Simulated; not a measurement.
**TeMoS (1T monolayer (Janus)): G0W0 under other settings**

A base run on TeMoS (1T monolayer (Janus)), then changed inputs.

Program: an electronic-structure code. Level of theory: G0W0 on PBE, plane waves, PAW; PAW set soft_1. Results are calculated unless marked as measured.

In doubt: GW ran without a cut-off Coulomb interaction for the vacuum (step 4), so the values of those runs are not to be relied on.

**1. The starting structure**

The cell holds 3 atoms: 1 Mo, 1 S and 1 Te. Its edges and angles: a = 3.321 Å, b = 3.321 Å, c = 30.200 Å, α = 90.0°, β = 90.0°, γ = 120.0°. Vacuum lies along c.

The structure was relaxed with PBE. The runs that relaxed it are not among those shown. Spin-orbit coupling is left out unless a step names it. The Coulomb interaction is cut off across the vacuum.

**2. The base run: 3×3×1 mesh, 259 empty bands, screening to 54 eV, PAW set soft_1 files**

G0W0 replaces the xc potential by the self-energy, built once from these orbitals. Only a window of levels is corrected, while the sums run over the empty bands that the input names. This step takes PAW set soft_1 files.

File input.yaml:

```yaml
crystal:
  lattice:
    - [3.3210968775, 0.0, 0.0]
    - [-1.6605484387, 2.8761542643, 0.0]
    - [0.0, 0.0, 30.2]
  atoms:
    - { symbol: Mo, position: [0.0, 0.0, 0.5091389458] }
    - { symbol: S, position: [0.3333333333, 0.6666666667, 0.557704859] }
    - { symbol: Te, position: [0.6666666667, 0.3333333333, 0.442295141] }
  periodic: [true, true, false]
kpoints:
  mp_grid: { grid: [3, 3, 1] }
hamiltonian:
  xc: pbe
  pseudopotentials: { kind: paw, paw: { folder: soft_1 } }
scf:
  occupations: { method: fixed }
gw:
  n_empty_bands: 259
  ecut_chi: 54.0
  qp_bands: [v2, c2]
  qp_kpoints: band_edges
  screening: { model: contour_deformation }
```

Started as:

```
$ dft run input.yaml --threads 4 --pin off --max-ram 17510MiB --backend cpu --events-out ev --progress --plain --runs-dir out
```

Numbers of over 12 decimals in the logs are rounded to 6 here.

The program printed:

```text
Engine: dft, aarch64-unknown-linux-gnu
Pseudopotentials: kind: paw
Pseudopotential: Mo, paw, valence charge 14, recommended cutoff 420 eV (normal), soft_1/Mo.paw
Pseudopotential: S, paw, valence charge 6, recommended cutoff 420 eV (normal), soft_1/S.paw
Pseudopotential: Te, paw, valence charge 16, recommended cutoff 420 eV (normal), soft_1/Te.paw
Functional definition: PBE
  parameter kappa = 0.804
  parameter beta = 0.066725
  exchange = pbe_x(kappa = kappa, mu = beta*pi^2/3)
  correlation = pbe_c(beta = beta)
Crystal: 3 atoms, lattice volume = 288.470 Å³
Basis set: ecut = 420 eV, 5741 PW (Γ)
Bands: 22, of which v1, the nominal top of the filled ones, is band 18 counted from 1 (17 counted from 0)
Symmetry: 6 space group operations
Space group: P3m1 (ITA 156), of the structure as read, at distance tolerance 6.6e-5 Å
k-points: 3 of 9 (time reversal used)
Non-local potential: Mo, projectors of the file, l = 0: 3, l = 1: 2, l = 2: 2, l = 3: 1
Non-local potential: S, projectors of the file, l = 0: 2, l = 1: 2, l = 2: 1
Non-local potential: Te, projectors of the file, l = 0: 2, l = 1: 2, l = 2: 2, l = 3: 1
PAW form: soft (Blöchl's): semilocal exchange-correlation on the pseudo side does not see the compensation charge
PAW one-centre angular grid: Mo, 590 points (default); XC on 64 Gauss nodes
PAW one-centre angular grid: S, 110 points (default); XC on 64 Gauss nodes
PAW one-centre angular grid: Te, 590 points (default); XC on 64 Gauss nodes
Initial density: superposition of atomic densities (neutral atoms: chi_scale 0, normalization atom)
Initial wavefunctions: pseudopotential atomic-orbital guess
Functional: x = pbe(κ = 0.804, μ = 0.219515), c = pbe(β = 0.066725)
SCF iter   1: F=—  HF=-12840.262520 eV  |F-HF|=—  |Δ(HF+E_count)|=         —  Δρ=2.99e-2  dr2=5.51e0  ethr=3.10e-3  ⟨swp⟩=7.3  Hψ=388  notcnv=0  defer=6
preconditioner: auto → Resta (q_TF=auto, 1.929 Å⁻¹)  ε∞=2.4  [insulator: Δε(μ)=0.464 eV  Ē_g=7.939 eV  n_scr=18 (ndim 8)  ℏωp=9.3 eV  f_vac=0.746  ε∞_Penn≈2.4  vacuum switching on, ρ_ref=4.6e-3 e/Å³]
SCF iter   2: F=—  HF=-12840.004571 eV  |F-HF|=—  |Δ(HF+E_count)|=   2.58e-1  Δρ=2.21e-2  dr2=8.39e0  ethr=3.10e-3  ⟨swp⟩=4.7  Hψ=210  notcnv=0  defer=6
SCF iter   3: F=—  HF=-12839.260369 eV  |F-HF|=—  |Δ(HF+E_count)|=   7.44e-1  Δρ=9.25e-3  dr2=5.13e-1  ethr=3.10e-3  ⟨swp⟩=4.3  Hψ=162  notcnv=0  defer=6
SCF iter   4: F=—  HF=-12839.230252 eV  |F-HF|=—  |Δ(HF+E_count)|=   3.01e-2  Δρ=6.42e-3  dr2=4.67e-1  ethr=1.42e-3  ⟨swp⟩=3.3  Hψ=111  notcnv=0  defer=6
SCF iter   5: F=—  HF=-12839.193114 eV  |F-HF|=—  |Δ(HF+E_count)|=   3.71e-2  Δρ=2.37e-3  dr2=1.42e-2  ethr=1.30e-3  ⟨swp⟩=2.3  Hψ=90  notcnv=0  defer=6
[...]
SCF 1 converged in 11 iterations: F = -12839.193732 eV  dr2 = 2.29e-8
[...]
NSCF: frozen V_eff on 3 k-points
G₀W₀ screening: q 1/3
[... further progress lines ...]
NSCF: frozen V_eff on 1 k-points
NSCF: frozen V_eff on 1 k-points
[...]
SCF converged after 11 iterations
Free energy (F): -12839.193732 eV
Harris-Foulkes:  -12839.193732 eV  (|F-HF|=1.25e-8)
Internal energy: -12839.193732 eV  (E = F + TS)
E sigma→0 (E₀):  -12839.193732 eV
Fermi energy:    -4.727492 eV
--- Per-component energies (eV) ---
  E_band       = -972.869477
  E_kinetic    = 699.521206
  E_local      = -75243.152609  (includes V_loc(G=0)·N_el)
  E_nonlocal   = 249.811731
  E_hartree    = 37145.015270
  E_xc         = -386.966963
  E_vxc        = -403.553753  (∫ρ·V_xc dr)
  E_paw        = -8491.903826  (= ΣΔE_a)
  E_vpaw       = -565.509762  (= ΣTr[D̂ρ^β])
  E_aug_tail   = 0.000132  (compensation charges beyond the density's cutoff)
  E_ewald      = 33188.481328
  E_smearing   = -0.000000  (= −TS)
  E_closure    = -0.000000  (closes the sum)
  Σ components = -12839.193732   (vs F -12839.193732, Δ=0.00e0)
--- Band table (eV) ---
  k-point 0: bands = [... 14 lower, -7.9318, -5.2296, -5.2296, -5.0574, -3.4398, -3.4398, -1.5889, -0.9002]
  k-point 1: bands = [... 14 lower, -7.9614, -7.5389, -5.9193, -5.5396, -4.0585, -3.4570, -1.6916, -1.4164]
  k-point 2: bands = [... 14 lower, -8.3634, -8.0193, -7.9423, -4.7275, -4.0833, -3.8537, -1.7029, -1.3947]
--- G₀W₀: contour deformation, 7 samples at zero and on the imaginary axis and 1 off it, 9 q-points, 259 empty bands' worth ---
  eigenvalues of the whole cell's RPA ε∞ on this k-mesh (on a slab, of 1 + 4πα/V) = 1.1860, 16.2724, 16.2724; static W/v taken at q = 0 is 0.258772
  bands read: the sum over 277 bands ends inside a degenerate multiplet in 1 slot, whose members it reads at an even weight; the widest, k=0: bands 277 to 278 (counted from 1) at 1/2 each
  gw.qp_kpoints: band_edges: 3 of 3 stored k-points solved, in 1 pass; an edge of the gap read off the rows below is read off those points alone
  `?` marks the rows in doubt; gw_qp.tsv's column doubts and the gw_qp event give each row's grounds
    ik  band        ε_KS         Σx   Σc(E_QP)       V_xc       Z   E_QP_lin       E_QP  E_QP is
     0    17     -5.2296   -20.7423     1.4900   -19.7436  0.5921    -4.7681    -4.7383  root ?
     0    18     -5.0574   -17.6755     1.0125   -16.9709  0.6222    -4.7579    -4.7494  root
     0    19     -3.4398   -13.2267    -3.2932   -16.8543  0.6352    -3.0869    -3.1055  root
     0    20     -3.4398   -13.2267    -3.2932   -16.8543  0.6352    -3.0869    -3.1055  root
     1    17     -5.9193   -18.4912     1.6979   -17.1150  0.6163    -5.6056    -5.5977  root
     1    18     -5.5396   -17.9225     1.4317   -16.8271  0.6264    -5.2137    -5.2032  root
     1    19     -4.0585   -13.8201    -3.9679   -18.1813  0.6196    -3.6372    -3.6653  root
     1    20     -3.4570   -15.2303    -3.9460   -19.6318  0.6303    -2.9633    -3.0015  root
     2    17     -7.9423   -17.5063     2.3256   -15.3346  0.6004    -7.7934    -7.7885  root
     2    18     -4.7275   -18.0936     0.9044   -17.5920  0.6234    -4.3371    -4.3247  root
     2    19     -4.0833   -14.9050    -3.6351   -18.9681  0.6171    -3.6208    -3.6552  root
     2    20     -3.8537   -14.6244    -4.8401   -19.9529  0.5953    -3.3163    -3.3654  root ?
```

Run time: 24 s. Hardware: 4 threads of Arm Neoverse V1, shared host; peak memory 1.6 GiB; 82 s of CPU time.

Reading the cycles: dr2 is the Hartree energy of the density residual (eV), the measure of convergence; HF is the Harris–Foulkes estimate of the energy, which meets the free energy F at convergence.

Numbers from this step:

```yaml
bands_summed: 277
plane_waves_in_the_screening_matrix: 211
q_points_in_the_mesh: 9
g0w0_gap_on_the_mesh: 0.6594 eV
k_of_the_valence_top: 0.3333, 0.3333, 0
k_of_the_conduction_bottom: 0, 0.3333, 0
starting_gap_on_the_mesh: 0.6442 eV
z_at_the_valence_top: 0.6234
z_at_the_conduction_bottom: 0.6196
least_direct_g0w0_gap_on_the_computed_points: 0.6695 eV
```

The gap on the mesh goes from 0.64 eV to 0.66 eV, a correction of +0.02 eV, though a band edge has moved to another state.

**3. Variant: taller cell**

The cell differs from the one that the last finished run ended in (c 30.200 → 42.200 Å).

input.yaml, the sections that differ from step 2:

```yaml
crystal:
  lattice:
    - [3.3210968775, 0.0, 0.0]
    - [-1.6605484387, 2.8761542643, 0.0]
    - [0.0, 0.0, 42.2]
  atoms:
    - { symbol: Mo, position: [0.0, 0.0, 0.5065401935] }
    - { symbol: S, position: [0.3333333333, 0.6666666667, 0.5412958944] }
    - { symbol: Te, position: [0.6666666667, 0.3333333333, 0.4587041056] }
  periodic: [true, true, false]
gw:
  n_empty_bands: 363
  ecut_chi: 54.0
  qp_bands: [v2, c2]
  qp_kpoints: band_edges
  screening: { model: contour_deformation }
# kpoints, hamiltonian, scf: as in step 2
```

The program printed:

```text
[...]
Crystal: 3 atoms, lattice volume = 403.094 Å³
Basis set: ecut = 420 eV, 7989 PW (Γ)
Bands: 22, of which v1, the nominal top of the filled ones, is band 18 counted from 1 (17 counted from 0)
[... 1 set-up line as in the run before ...]
[...]
k-points: 3 of 9 (time reversal used)
[...]
SCF iter   1: F=—  HF=-12840.262812 eV  |F-HF|=—  |Δ(HF+E_count)|=         —  Δρ=2.53e-2  dr2=5.50e0  ethr=3.10e-3  ⟨swp⟩=7.3  Hψ=403  notcnv=0  defer=6
[...]
SCF iter  11: F=-12839.193701 eV  HF=-12839.193701 eV  |F-HF|=2.11e-8  |Δ(HF+E_count)|=   1.55e-8  Δρ=1.57e-6  dr2=2.51e-8  ethr=2.78e-10  ⟨swp⟩=15.0  Hψ=350  notcnv=0
SCF 1 converged in 11 iterations: F = -12839.193701 eV  dr2 = 2.51e-8
[...]
NSCF: frozen V_eff on 3 k-points
G₀W₀ screening: q 1/3
[... further progress lines ...]
[...]
SCF converged after 11 iterations
Free energy (F): -12839.193701 eV
[...]
Internal energy: -12839.193701 eV  (E = F + TS)
E sigma→0 (E₀):  -12839.193701 eV
Fermi energy:    -4.727299 eV
[...]
--- Band table (eV) ---
  k-point 0: bands = [... 14 lower, -7.9316, -5.2294, -5.2294, -5.0571, -3.4396, -3.4396, -1.5901, -0.9000]
  k-point 1: bands = [... 14 lower, -7.9612, -7.5387, -5.9191, -5.5394, -4.0584, -3.4568, -1.6915, -1.4162]
  k-point 2: bands = [... 14 lower, -8.3632, -8.0190, -7.9421, -4.7273, -4.0831, -3.8536, -1.7028, -1.3945]
[...]
0    17     -5.2294   -20.7424     1.4867   -19.7436  0.5921    -4.7709    -4.7414  root ?
     0    18     -5.0571   -17.6756     1.0085   -16.9710  0.6222    -4.7616    -4.7533  root
     0    19     -3.4396   -13.2267    -3.2964   -16.8542  0.6352    -3.0903    -3.1084  root
     0    20     -3.4396   -13.2267    -3.2964   -16.8542  0.6352    -3.0903    -3.1084  root
     1    17     -5.9191   -18.4912     1.6947   -17.1150  0.6164    -5.6085    -5.6006  root
     1    18     -5.5394   -17.9225     1.4283   -16.8271  0.6263    -5.2166    -5.2064  root
     1    19     -4.0584   -13.8201    -3.9709   -18.1813  0.6196    -3.6407    -3.6682  root
     1    20     -3.4568   -15.2303    -3.9484   -19.6318  0.6304    -2.9663    -3.0036  root
     2    17     -7.9421   -17.5063     2.3229   -15.3346  0.6005    -7.7957    -7.7910  root
     2    18     -4.7273   -18.0936     0.9006   -17.5920  0.6234    -4.3406    -4.3283  root
     2    19     -4.0831   -14.9050    -3.6377   -18.9681  0.6171    -3.6238    -3.6576  root
     2    20     -3.8536   -14.6244    -4.8434   -19.9529  0.5953    -3.3200    -3.3685  root ?
```

The job ended after 59 s (4 threads; peak memory 2.6 GiB).

The G0W0 gap on the mesh is 0.660 eV.

Against the base:

```
        setting  base  variant
    empty bands   259      363
cell height (Å)  30.2     42.2
```

```
                                    quantity  variant   base
                    starting gap on the mesh    0.644  0.644
                        G0W0 gap on the mesh    0.660  0.659
least direct G0W0 gap on the computed points    0.671  0.669
                        Z at the valence top    0.623  0.623
                  Z at the conduction bottom    0.620  0.620
```

**4. Variant: repeated sheets, Coulomb interaction not cut**

The cell differs from the one that the last finished run ended in (c 42.200 → 19.500 Å).

input.yaml, the sections that differ from step 3:

```yaml
crystal:
  lattice:
    - [3.3210968775, 0.0, 0.0]
    - [-1.6605484387, 2.8761542643, 0.0]
    - [0.0, 0.0, 19.5]
  atoms:
    - { symbol: Mo, position: [0.0, 0.0, 0.5141536494] }
    - { symbol: S, position: [0.3333333333, 0.6666666667, 0.5893685509] }
    - { symbol: Te, position: [0.6666666667, 0.3333333333, 0.4106314491] }
  periodic: [true, true, true]
gw:
  n_empty_bands: 167
  ecut_chi: 54.0
  qp_bands: [v2, c2]
  qp_kpoints: band_edges
  screening: { model: contour_deformation }
# kpoints, hamiltonian, scf: as in step 3
```

The program printed:

```text
[...]
Crystal: 3 atoms, lattice volume = 186.264 Å³
Basis set: ecut = 420 eV, 3689 PW (Γ)
Bands: 22, of which v1, the nominal top of the filled ones, is band 18 counted from 1 (17 counted from 0)
[... 1 set-up line as in the run before ...]
[...]
k-points: 3 of 9 (time reversal used)
[...]
SCF iter   1: F=—  HF=-12840.265242 eV  |F-HF|=—  |Δ(HF+E_count)|=         —  Δρ=3.75e-2  dr2=5.10e0  ethr=3.10e-3  ⟨swp⟩=5.3  Hψ=304  notcnv=0  defer=6
[...]
SCF iter  13: F=-12839.199837 eV  HF=-12839.199837 eV  |F-HF|=1.99e-8  |Δ(HF+E_count)|=   1.28e-7  Δρ=3.35e-6  dr2=2.49e-8  ethr=2.78e-10  ⟨swp⟩=5.7  Hψ=317  notcnv=0
SCF 1 converged in 13 iterations: F = -12839.199837 eV  dr2 = 2.49e-8
[...]
G₀W₀ screening: q 1/3
[... further progress lines ...]
[...]
SCF converged after 13 iterations
Free energy (F): -12839.199837 eV
[...]
Internal energy: -12839.199837 eV  (E = F + TS)
E sigma→0 (E₀):  -12839.199837 eV
Fermi energy:    1.080318 eV
[...]
--- Band table (eV) ---
  k-point 0: bands = [... 14 lower, -2.1323, 0.5731, 0.5731, 0.7294, 2.3620, 2.3620, 4.4374, 4.9060]
  k-point 1: bands = [... 14 lower, -2.1636, -1.7277, -0.1246, 0.2664, 1.7513, 2.3476, 4.1146, 4.3863]
  k-point 2: bands = [... 14 lower, -2.5676, -2.2319, -2.1270, 1.0803, 1.7218, 1.9502, 4.0981, 4.4072]
[...]
0    17      0.5731   -20.7903     1.5756   -19.7422  0.6018     1.0686     1.1007  root
     0    18      0.7294   -17.7548     1.1082   -16.9490  0.6355     1.0248     1.0318  root
     0    19      2.3620   -13.1562    -3.3212   -16.8643  0.6494     2.7719     2.7488  root
     0    20      2.3620   -13.1562    -3.3212   -16.8643  0.6494     2.7719     2.7488  root
     1    17     -0.1246   -18.5695     1.7862   -17.1150  0.6297     0.2009     0.2070  root
     1    18      0.2664   -18.0526     1.5365   -16.8348  0.6398     0.5771     0.5851  root
     1    19      1.7513   -13.7524    -4.0007   -18.2072  0.6324     2.2416     2.2054  root
     1    20      2.3476   -15.1726    -3.9595   -19.6325  0.6438     2.8949     2.8479  root
     2    17     -2.1270   -17.6486     2.4305   -15.3490  0.6131    -1.9995    -1.9960  root
     2    18      1.0803   -18.2210     1.0138   -17.6002  0.6365     1.4634     1.4734  root
     2    19      1.7218   -14.8311    -3.6544   -18.9681  0.6299     2.2462     2.2044  root
     2    20      1.9502   -14.5933    -4.8350   -19.9540  0.6077     2.5275     2.4760  root
```

The job ended after 8.3 s (4 threads; peak memory 0.86 GiB; 27 s of CPU time).

Against the base:

```
        setting               base  variant
    empty bands                259      167
cell height (Å)               30.2     19.5
Coulomb cut-off  across the vacuum     none
```

```
                                    quantity  variant   base
                    starting gap on the mesh    0.641  0.644
                        G0W0 gap on the mesh    0.731  0.659
least direct G0W0 gap on the computed points    0.731  0.669
                        Z at the valence top    0.637  0.623
                  Z at the conduction bottom    0.630  0.620
```

**5. Outcome**

* base: 0.66 eV, 24 s
* taller cell: 0.66 eV, 59 s
* repeated sheets, Coulomb interaction not cut: 0.73 eV, 8.3 s

Taller cell: the gap moves by +0.001 eV and the time by a factor of 2.5. The variant differs from the base in empty bands and cell height together, so the change can't be laid to one of them. Repeated sheets, Coulomb interaction not cut: the gap moves by +0.07 eV and the time by a factor of 0.35; such settings are too crude to quote. The variant differs from the base in empty bands, cell height and Coulomb cut-off together, so the change can't be laid to one of them. All runs here use a coarse mesh and modest cutoffs; they test settings and are not final values. Mesh or cutoff lie under what a gap needs, so these runs test behaviour and cost; their gaps are not to be quoted. The mesh in the plane is coarse for a sheet; gap and any exciton binding can still move on denser ones. The many-body steps are scalar-relativistic: spin-orbit coupling is not in them.

[Paths, hosts, dates, memory and timing lines, banners, echoed tables and standing remarks are left out of the program output.]

[Logs are printed without paths, hosts, clocks, repeated set-up lines and the standing remarks that a program may print on its own settings, such as how far it seeks lower states.]

[Runs of the session that timed out or met a known fault of the program may be left out.]

[Cells called generated may have been cut or substituted from an entry of the Crystallography Open Database or the Materials Project.]

[Hosts, paths, dates, database ids (printed as entryN), source tags and the programs' standing remarks are cut or masked in the printed files.]
